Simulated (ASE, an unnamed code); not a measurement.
# Forces and charges in random wurtzite alloy of AlN and GaN (72 atoms)

Aim: energy, forces, charges and density of states of random wurtzite alloy of AlN and GaN (72 atoms) at a fixed geometry.

Program: the unnamed code. Level of theory: Kohn-Sham DFT, PBEsol, PAW (set soft_2), plane waves. Results are calculated unless marked as measured.

### Step 1. The starting structure

The cell holds 72 atoms: 32 Al, 36 N and 4 Ga. Cell: a = 9.362 Å, b = 9.362 Å, c = 10.009 Å, α = 90.0°, β = 90.0°, γ = 120.0°. It derives from AlN (wurtzite) and GaN, repeated 3×3×2. Wurtzite AlN, 3 x 3 x 2 conventional cells, 4 of 36 Al sites given to Ga at random (x = 0.111), lattice by Vegard's rule (a = 3.121 Å, c = 5.005 Å); not relaxed, displaced by a Gaussian of 0.02 Å.

Structure file:

```xyz
72
Lattice="9.3618 0.0000 0.0000 -4.6809 8.1076 0.0000 0.0000 0.0000 10.0092" Properties=species:S:1:pos:R:3 pbc="T T T"
Al    0.0066    0.0173    0.0108
N    -0.0149    1.8253    0.5973
Al   -0.0002    1.8012    2.4832
N     9.3237    0.0129    3.0840
Al    0.0060    0.0131    4.9957
N    -0.0258    1.8199    5.6021
Al   -0.0129    1.8159    7.4788
N     0.0060    0.0386    8.0907
Al    7.7809    2.7275    0.0045
N    -1.6047    4.4774    0.5954
Al   -1.5785    4.4967    2.4871
N     7.7844    2.7126    3.1034
Ga   -1.5647    2.7388    4.9685
N    -1.5645    4.4978    5.6096
Al   -1.5848    4.4761    7.5061
N     7.7893    2.7160    8.0931
Al    6.2139    5.3912    9.9822
N    -3.1171    7.1960    0.5761
Al   -3.1397    7.2102    2.5409
N     6.2207    5.3880    3.0890
Al    6.1974    5.3825    5.0308
N    -3.1162    7.2049    5.6203
Al   -3.0943    7.2167    7.4976
N    -3.1215    5.4350    8.0712
Al    3.1523    0.0086    0.0056
N     3.1436    1.8058    0.5874
Al    3.1189    1.8412    2.4838
N    -1.5799    8.0979    3.1143
Al   -1.5481    8.0917    5.0255
N     3.1381    1.7782    5.5788
Al    3.1297    1.8000    7.4971
N     3.1057    0.0002    8.1212
Al    1.5959    2.6964   10.0031
N     1.5594    4.5264    0.6075
Al    1.5711    4.4777    2.4930
N     1.5541    2.7311    3.1257
Al    1.5792    2.7211    5.0265
N     1.5796    4.5585    5.5945
Al    1.6002    4.5371    7.5260
N     1.5710    2.7220    8.0695
Al   -0.0346    5.4030    9.9976
N    -0.0010    7.2062    0.6434
Al   -0.0135    7.1844    2.5030
N    -0.0141    5.4039    3.0905
Al   -0.0044    5.3960    5.0073
N    -0.0304    7.2013    5.6137
Ga    0.0066    7.2292    7.4948
N     0.0200    5.4299    8.0925
Ga    6.2603    0.0281    0.0182
N     6.2549    1.8257    0.5612
Al    6.2552    1.8034    2.4854
N     1.5846    8.0924    3.1146
Al    6.2345    0.0311    5.0313
N     6.2005    1.8313    5.6244
Al    6.2931    1.7880    7.5426
N     6.2421    0.0288    8.1023
Al    4.6735    2.7001    9.9914
N     4.6711    4.5055    0.6172
Al    4.6632    4.4872    2.4936
N     4.6941    2.6965    3.0828
Al    4.6688    2.6968    4.9723
N     4.6847    4.5258    5.6066
Al    4.6630    4.4986    7.4954
N     4.6713    2.6880    8.1153
Al    3.1107    5.4036    0.0161
N     3.1236    7.2661    0.5911
Ga    3.1184    7.1868    2.4964
N     3.1394    5.3966    3.0935
Al    3.1487    5.3579    5.0337
N     3.1460    7.2002    5.5600
Al    3.1114    7.2130    7.4941
N     3.1019    5.3970    8.1008
```

Limits known from the start: The host structure and its lattice constant were typed by rule, without a check against the phase diagram. Sampling is at Γ alone, for a cell whose shortest periodic width is 8 Å.

### Step 2. Plane-wave single point

The electrons are solved once, with the atoms held.

input.yaml reads:

```yaml
crystal:
  lattice:
    - [9.3618, 0.0, 0.0]
    - [-4.6809, 8.10756, 0.0]
    - [0.0, 0.0, 10.0092]
  atoms:
    - { symbol: Al, position: [0.00177, 0.00213, 0.00108] }
    - { symbol: "N", position: [0.11097, 0.22513, 0.05968] }
    - { symbol: Al, position: [0.11106, 0.22216, 0.24809] }
    - { symbol: "N", position: [0.99673, 0.00159, 0.30812] }
    [... 62 atom lines left out ...]
    - { symbol: Ga, position: [0.77631, 0.88643, 0.24941] }
    - { symbol: "N", position: [0.66816, 0.66563, 0.30907] }
    - { symbol: Al, position: [0.66676, 0.66085, 0.50291] }
    - { symbol: "N", position: [0.78009, 0.88808, 0.55549] }
    - { symbol: Al, position: [0.77718, 0.88966, 0.74872] }
    - { symbol: "N", position: [0.66418, 0.66568, 0.80934] }
kpoints:
  mp_grid: { grid: [1, 1, 1] }
hamiltonian:
  xc: pbesol
scf:
  occupations: { method: fermi_dirac, width: 0.05 }
output:
  forces: true
  stress: true
  populations: true
  dos:
    method: { smearing: { sigma: 0.08 } }
    de: 0.1
    projected: { site_lists: { Al: [Al], Ga: [Ga], "N": ["N"] } }
  eigenvalues: true
  write_density: true
  write_potential: true
  volumetric_format: npy
```

Started as:

```bash
dft run input.yaml --threads 8 --pin off --max-ram 15872MiB --backend cpu --events-out ev --progress --plain --runs-dir out
```

Numbers of over 12 decimals in the logs are rounded to 6 here.

What it wrote:

```text
Engine: dft, aarch64-unknown-linux-gnu
Pseudopotentials: kind: paw
Pseudopotential: Al, paw, valence charge 3, recommended cutoff 420 eV (normal), Al.paw
Pseudopotential: N, paw, valence charge 5, recommended cutoff 420 eV (normal), N.paw
Pseudopotential: Ga, paw, valence charge 13, recommended cutoff 420 eV (normal), Ga.paw
[... 3 lines on functional and potentials left out ...]
Crystal: 72 atoms, lattice volume = 759.712 Å³
Basis set: ecut = 420 eV, 14817 PW (Γ), exchange–correlation on 128×128×144 points (8 copies of the dense FFT grid, shifted against one another)
Bands: 236, of which v1, the nominal top of the filled ones, is band 164 counted from 1 (163 counted from 0)
Symmetry: 1 space group operations
Space group: P1 (ITA 1), of the structure as read, at distance tolerance 9.1e-5 Å
k-points: 1
[... 10 lines on functional and potentials left out ...]
Initial density: superposition of atomic densities (neutral atoms: chi_scale 0, normalization atom), corrected by the library's trained network
Initial wavefunctions: pseudopotential atomic-orbital guess
Functional: x = pbesol(κ = 0.804, μ = 0.123457), c = pbesol(β = 0.046)
SCF iter   1: F=—  HF=-45477.186656 eV  |F-HF|=—  |Δ(HF+E_count)|=         —  Δρ=7.34e-3  dr2=3.80e-1  ethr=1.77e-3  ⟨swp⟩=6.0  Hψ=1071  notcnv=0  defer=20
preconditioner: auto → Resta (q_TF=auto, 2.372 Å⁻¹)  ε∞=4.1  [insulator: Δε(μ)=3.707 eV  Ē_g=13.749 eV  σ=0.050 eV  W_gap=1.00  n_scr=162 (ndim 8)  ℏωp=24.4 eV  f_vac=0.000  D(μ)=0.00/eV (n_scr^D=0)  ε∞_Penn≈4.1]
SCF iter   2: F=—  HF=-45477.074562 eV  |F-HF|=—  |Δ(HF+E_count)|=   1.12e-1  Δρ=1.53e-3  dr2=1.50e-2  ethr=1.16e-4  ⟨swp⟩=2.0  Hψ=349  notcnv=0  defer=63
SCF iter   3: F=—  HF=-45477.072830 eV  |F-HF|=—  |Δ(HF+E_count)|=   1.73e-3  Δρ=6.97e-4  dr2=3.13e-3  ethr=4.56e-6  ⟨swp⟩=3.0  Hψ=339  notcnv=0  defer=63
SCF iter   4: F=—  HF=-45477.072466 eV  |F-HF|=—  |Δ(HF+E_count)|=   3.64e-4  Δρ=1.36e-4  dr2=1.07e-4  ethr=9.55e-7  ⟨swp⟩=2.0  Hψ=303  notcnv=0  defer=63
SCF iter   5: F=—  HF=-45477.072437 eV  |F-HF|=—  |Δ(HF+E_count)|=   2.90e-5  Δρ=5.68e-5  dr2=2.50e-5  ethr=3.26e-8  ⟨swp⟩=2.0  Hψ=336  notcnv=0  defer=63
SCF iter   6: F=—  HF=-45477.071221 eV  |F-HF|=—  |Δ(HF+E_count)|=   1.22e-3  Δρ=2.58e-5  dr2=5.75e-6  ethr=7.63e-9  ⟨swp⟩=2.0  Hψ=399  notcnv=0  defer=64
SCF iter   7: F=—  HF=-45477.071220 eV  |F-HF|=—  |Δ(HF+E_count)|=   1.13e-6  Δρ=5.61e-6  dr2=2.46e-7  ethr=1.75e-9  ⟨swp⟩=2.0  Hψ=335  notcnv=0  defer=64
SCF iter   8: F=-45477.071220 eV  HF=-45477.071220 eV  |F-HF|=3.78e-10  |Δ(HF+E_count)|=   5.88e-8  Δρ=1.43e-6  dr2=1.34e-8  ethr=3.05e-11  ⟨swp⟩=23.0  Hψ=1993  notcnv=0
SCF 1 converged in 8 iterations: F = -45477.071220 eV  dr2 = 1.34e-8
  greatest PAW one-centre occupation: 0.996 electrons in one spin orbital (limit 2), on the Ga atom at site 66 (counted from 0), in its partial waves of l = 2
SCF converged after 8 iterations
Free energy (F): -45477.071220 eV
Harris-Foulkes:  -45477.071220 eV  (|F-HF|=3.78e-10)
Internal energy: -45477.071220 eV  (E = F + TS)
E sigma→0 (E₀):  -45477.071220 eV
Fermi energy:    9.340635 eV
--- Per-component energies (eV) ---
  E_band       = 392.969724
  E_kinetic    = 6084.691015
  E_local      = -18427.644085  (includes V_loc(G=0)·N_el)
  E_nonlocal   = 3679.156976
  E_hartree    = 7764.453486
  E_xc         = -3734.387588
  E_vxc        = -3976.643709  (∫ρ·V_xc dr)
  E_paw        = -26793.131939  (= ΣΔE_a)
  E_vpaw       = -2495.498287  (= ΣTr[D̂ρ^β])
  E_aug_tail   = 0.002771  (compensation charges beyond the density's cutoff)
  E_ewald      = -14055.287774
  E_core_change = 5.075918  (= ΣΔE_core)
  E_smearing   = -0.000000  (= −TS)
  E_closure    = -0.000000  (closes the sum)
  Σ components = -45477.071220   (vs F -45477.071220, Δ=0.00e0)
--- Forces (eV/Å), atoms counted from 1 ---
  atom   1  Al     0.24907856     0.04827014    -0.32010443
  atom   2  N      0.46926276     0.10818975    -0.26038448
  atom   3  Al    -0.15918447     0.23601577     0.48429500
  atom   4  N      1.47036918     0.51127282     0.44843171
  atom   5  Al    -0.08218380    -0.04045593     0.19312382
  atom   6  N      1.20638450    -0.34672172    -0.14754516
  atom   7  Al     0.25679630     0.10958386     0.47891870
  atom   8  N     -0.17840642    -0.50156269     0.03748590
  atom   9  Al     0.55165568    -0.43251413    -0.28606022
  atom  10  N      0.38853686     0.67330521    -0.33754007
  atom  11  Al     0.00003007     0.33643737     0.39726640
  atom  12  N      0.30642921    -0.15833231    -1.70704999
  atom  13  Ga    -0.38270116    -0.67474253     0.65908791
  atom  14  N     -0.13435446     1.20431336     0.20022814
[...]
atom  71  Al     0.49322636     0.11578444    -0.02844768
  atom  72  N      0.84988039     0.60262287     0.25096899
  max |Σ_I F_I| component: 8.83e-5 eV/Å
--- Stress (GPa, compression-positive) ---
        1.233030       0.160018       0.210793
        0.160018       1.312812      -0.254155
        0.210792      -0.254156      -0.193163
  P = ⅓ Tr σ = 0.7842 GPa (7.842 kbar)
--- Band table (eV) ---
  k-point 0: bands = ["-7.8904", "-7.1272", "-7.1069", "-6.9361", [... 220 levels ...], "16.9435", "16.9554", "17.2306", "17.2893", "17.3510", "17.3962", "17.4123", "17.4875", "17.5260", "17.5466", "17.7377", "18.1406"]
--- Löwdin populations: 72 sites ---
  site symbol       q [e]
     0     Al      1.9136
     1      N      6.0156
     2     Al      1.9054
[...]
71      N      6.0252
  spilling = 0.006943 (of n_electrons = 328.000000)
```

Elapsed: 4.4 s, on 8 threads of Arm Neoverse V2, shared host; peak memory 0.94 GiB.

In the SCF lines HF is the Harris–Foulkes energy and dr2 the Hartree energy of the density residual, in eV; the loop may stop once dr2 is under the threshold and the program's other checks hold. Hψ counts applications of the Hamiltonian.

Numbers from this run:

```yaml
free_energy: -45477.0712 eV
free_energy_per_atom: -631.6260 eV/atom
scf_cycles: 8
pressure: 0.7842 GPa
r_m_s_force_component: 0.5158 eV/Å
longest_force: 1.871 eV/Å
fermi_energy: 9.341 eV
spacing_of_highest_filled_and_lowest_empty_level: 3.758 eV
spilling_of_the_projection: 0.006943
```

Length of the force by element:

```
element  coordination  atoms  mean length of the force (eV/Å)  spread  least  most
     Al           all     32                            0.709   0.347  0.150  1.66
     Ga           all      4                            0.635   0.310  0.241  1.02
      N           all     36                            0.891   0.439  0.234  1.87
```

Löwdin charges by element (they lack the spilled electrons, 0.032 e an atom on average):

```
element  coordination  atoms  mean charge (e)  spread  least    most
     Al           all     32             1.09  0.0065   1.08    1.10
     Ga           all      4            0.746  0.0048  0.740   0.751
      N           all     36           -0.989  0.0402  -1.04  -0.883
```

Charge against the make-up of the first shell:

```csv
Ga neighbours of N,atoms,mean charge (e)
0,22,-1.02
1,12,-0.952
2,2,-0.889
```

States in the cell by windows of 1 eV, zero at the Fermi level; the larger projections on atomic orbitals stand beside the total:

| from (eV) | to (eV) | total | N p | Al p | Al s | N s |
| --- | --- | --- | --- | --- | --- | --- |
| -10 | -9 | 0.0 | 0.0 | 0.0 | 0.0 | 0.0 |
| -9 | -8 | 2.0 | 1.1 | 0.4 | 0.2 | 0.0 |
| -8 | -7 | 9.3 | 5.6 | 0.8 | 0.7 | 0.5 |
| -7 | -6 | 52.8 | 33.5 | 8.4 | 7.0 | 2.2 |
| -6 | -5 | 29.9 | 20.3 | 3.7 | 3.0 | 1.8 |
| -5 | -4 | 12.8 | 10.0 | 2.0 | 0.4 | 0.0 |
| -4 | -3 | 60.3 | 49.9 | 7.7 | 0.5 | 0.4 |
| -3 | -2 | 46.2 | 41.7 | 2.8 | 0.2 | 0.0 |
| -2 | -1 | 2.6 | 2.5 | 0.0 | 0.0 | 0.0 |
| -1 | 1 | 0.0 | 0.0 | 0.0 | 0.0 | 0.0 |
| 1 | 2 | 2.0 | 0.0 | 0.0 | 0.8 | 1.0 |
| 2 | 3 | 3.8 | 0.3 | 2.2 | 0.0 | 0.0 |
| 3 | 4 | 30.0 | 2.6 | 14.8 | 1.5 | 5.9 |
| 4 | 5 | 24.2 | 2.6 | 9.9 | 2.4 | 4.1 |

The curve was stored every 0.10 eV, coarse against its broadening of 0.08 eV, so these counts are rough.

Between -18 and -10 eV lie 112 more states.

The levels nearest the highest filled one (over half full), pooled over k-points and spins:

```
level less the highest filled one (eV)  occupation
                                -0.500           2
                                -0.474           2
                                -0.449           2
                                -0.179           2
                                -0.136           2
                                     0           2
                                  3.76           0
                                  4.74           0
                                  4.82           0
                                  5.38           0
                                  5.42           0
                                  5.46           0
```

Electrostatic potential energy in the ac plane at fractional y = 0.000, with atoms of Al and N and Ga within 0.2 Å of it. With pseudopotentials it is smooth inside the atoms' cores, unlike the true potential.

Ten even steps from '_' (-43 eV) to '@' (11 eV), each cell a mean:
```
%%**##@@@@@@##**####**##@@@@@@**++++++**%%@@@@%%**##
**##%%@@@@@@@@##****##@@@@@@@@%%******%%@@@@@@@@%%##
##%%@@@@@@@@@@%%####@@@@@@@@@@@@%%##%%@@@@@@@@@@@@%%
..==@@@@@@@@@@++....**@@@@@@@@%%--..::%%@@@@@@@@##::
__::%%@@%%%%%%--____++@@%%%%%%%%..____**@@%%%%@@**__
--**%%%%##%%%%##====%%%%####%%%%++--++%%%%####%%%%==
@@@@@@%%##%%@@@@@@@@@@@@%%##%%@@@@@@@@@@%%##%%%%@@@@
@@@@@@@@@@@@@@@@@@@@@@@@@@@@@@@@@@@@@@@@@@@@@@@@@@@@
@@@@@@@@@@@@@@@@@@@@@@@@@@@@@@@@@@@@@@@@@@@@@@@@@@@@
##%%@@@@@@@@@@%%####%%@@@@@@@@@@%%####%%@@@@@@@@@@%%
****%%@@@@@@%%********%%@@@@@@##******##@@@@@@@@##**
%%####@@@@@@##**%%%%**##@@@@%%**##%%##**%%@@@@%%**%%
%%**##@@@@@@##**####**%%@@@@@@##**####**%%@@@@%%**##
**##%%@@@@@@@@########@@@@@@@@%%##**##%%@@@@@@@@%%##
##%%@@@@@@@@@@%%####@@@@@@@@@@@@%%##%%@@@@@@@@@@@@%%
..++@@@@@@@@@@++....**@@@@@@@@@@==..::##@@@@@@@@##::
__--%%%%%%%%%%--____++@@%%%%@@%%::____**@@%%%%@@++__
--**%%%%##%%%%##--==%%@@%%##%%@@**--++%%%%####%%##--
@@@@@@%%##%%@@@@@@@@@@@@%%%%%%@@@@@@@@@@%%%%%%@@@@@@
@@@@@@@@@@@@@@@@@@@@@@@@@@@@@@@@@@@@@@@@@@@@@@@@@@@@
@@@@@@@@@@@@@@@@@@@@@@@@@@@@@@@@@@@@@@@@@@@@@@@@@@@@
##%%@@@@@@@@@@%%####%%@@@@@@@@@@%%####%%@@@@@@@@%%##
****##@@@@@@%%********%%@@@@@@##++++++**%%@@@@%%##**
%%####@@@@@@##**%%%%**##@@@@@@**++++++++%%@@@@%%**%%
```
Columns run along a (9.4 Å; values clipped at the 3rd and 97th percentile), rows up along c (10.0 Å). Atoms in or near the plane, at fractional coordinates: Al at (0.00, 0.00), N at (0.00, 0.31), Al at (0.00, 0.50), N at (0.00, 0.81), Al at (0.34, 0.00), N at (0.33, 0.31), Al at (0.33, 0.50), N at (0.33, 0.81), Ga at (0.67, 0.00), N at (0.67, 0.31), Al at (0.67, 0.50), N at (0.67, 0.81).

(Part 1 of 2 ends here.)

[Logs are printed without paths, hosts, clocks, repeated set-up lines and the standing remarks that a program may print on its own settings, such as how far it seeks lower states.]

[Hosts, paths, dates, database ids (printed as entryN), source tags and the programs' standing remarks are cut or masked in the printed files.]
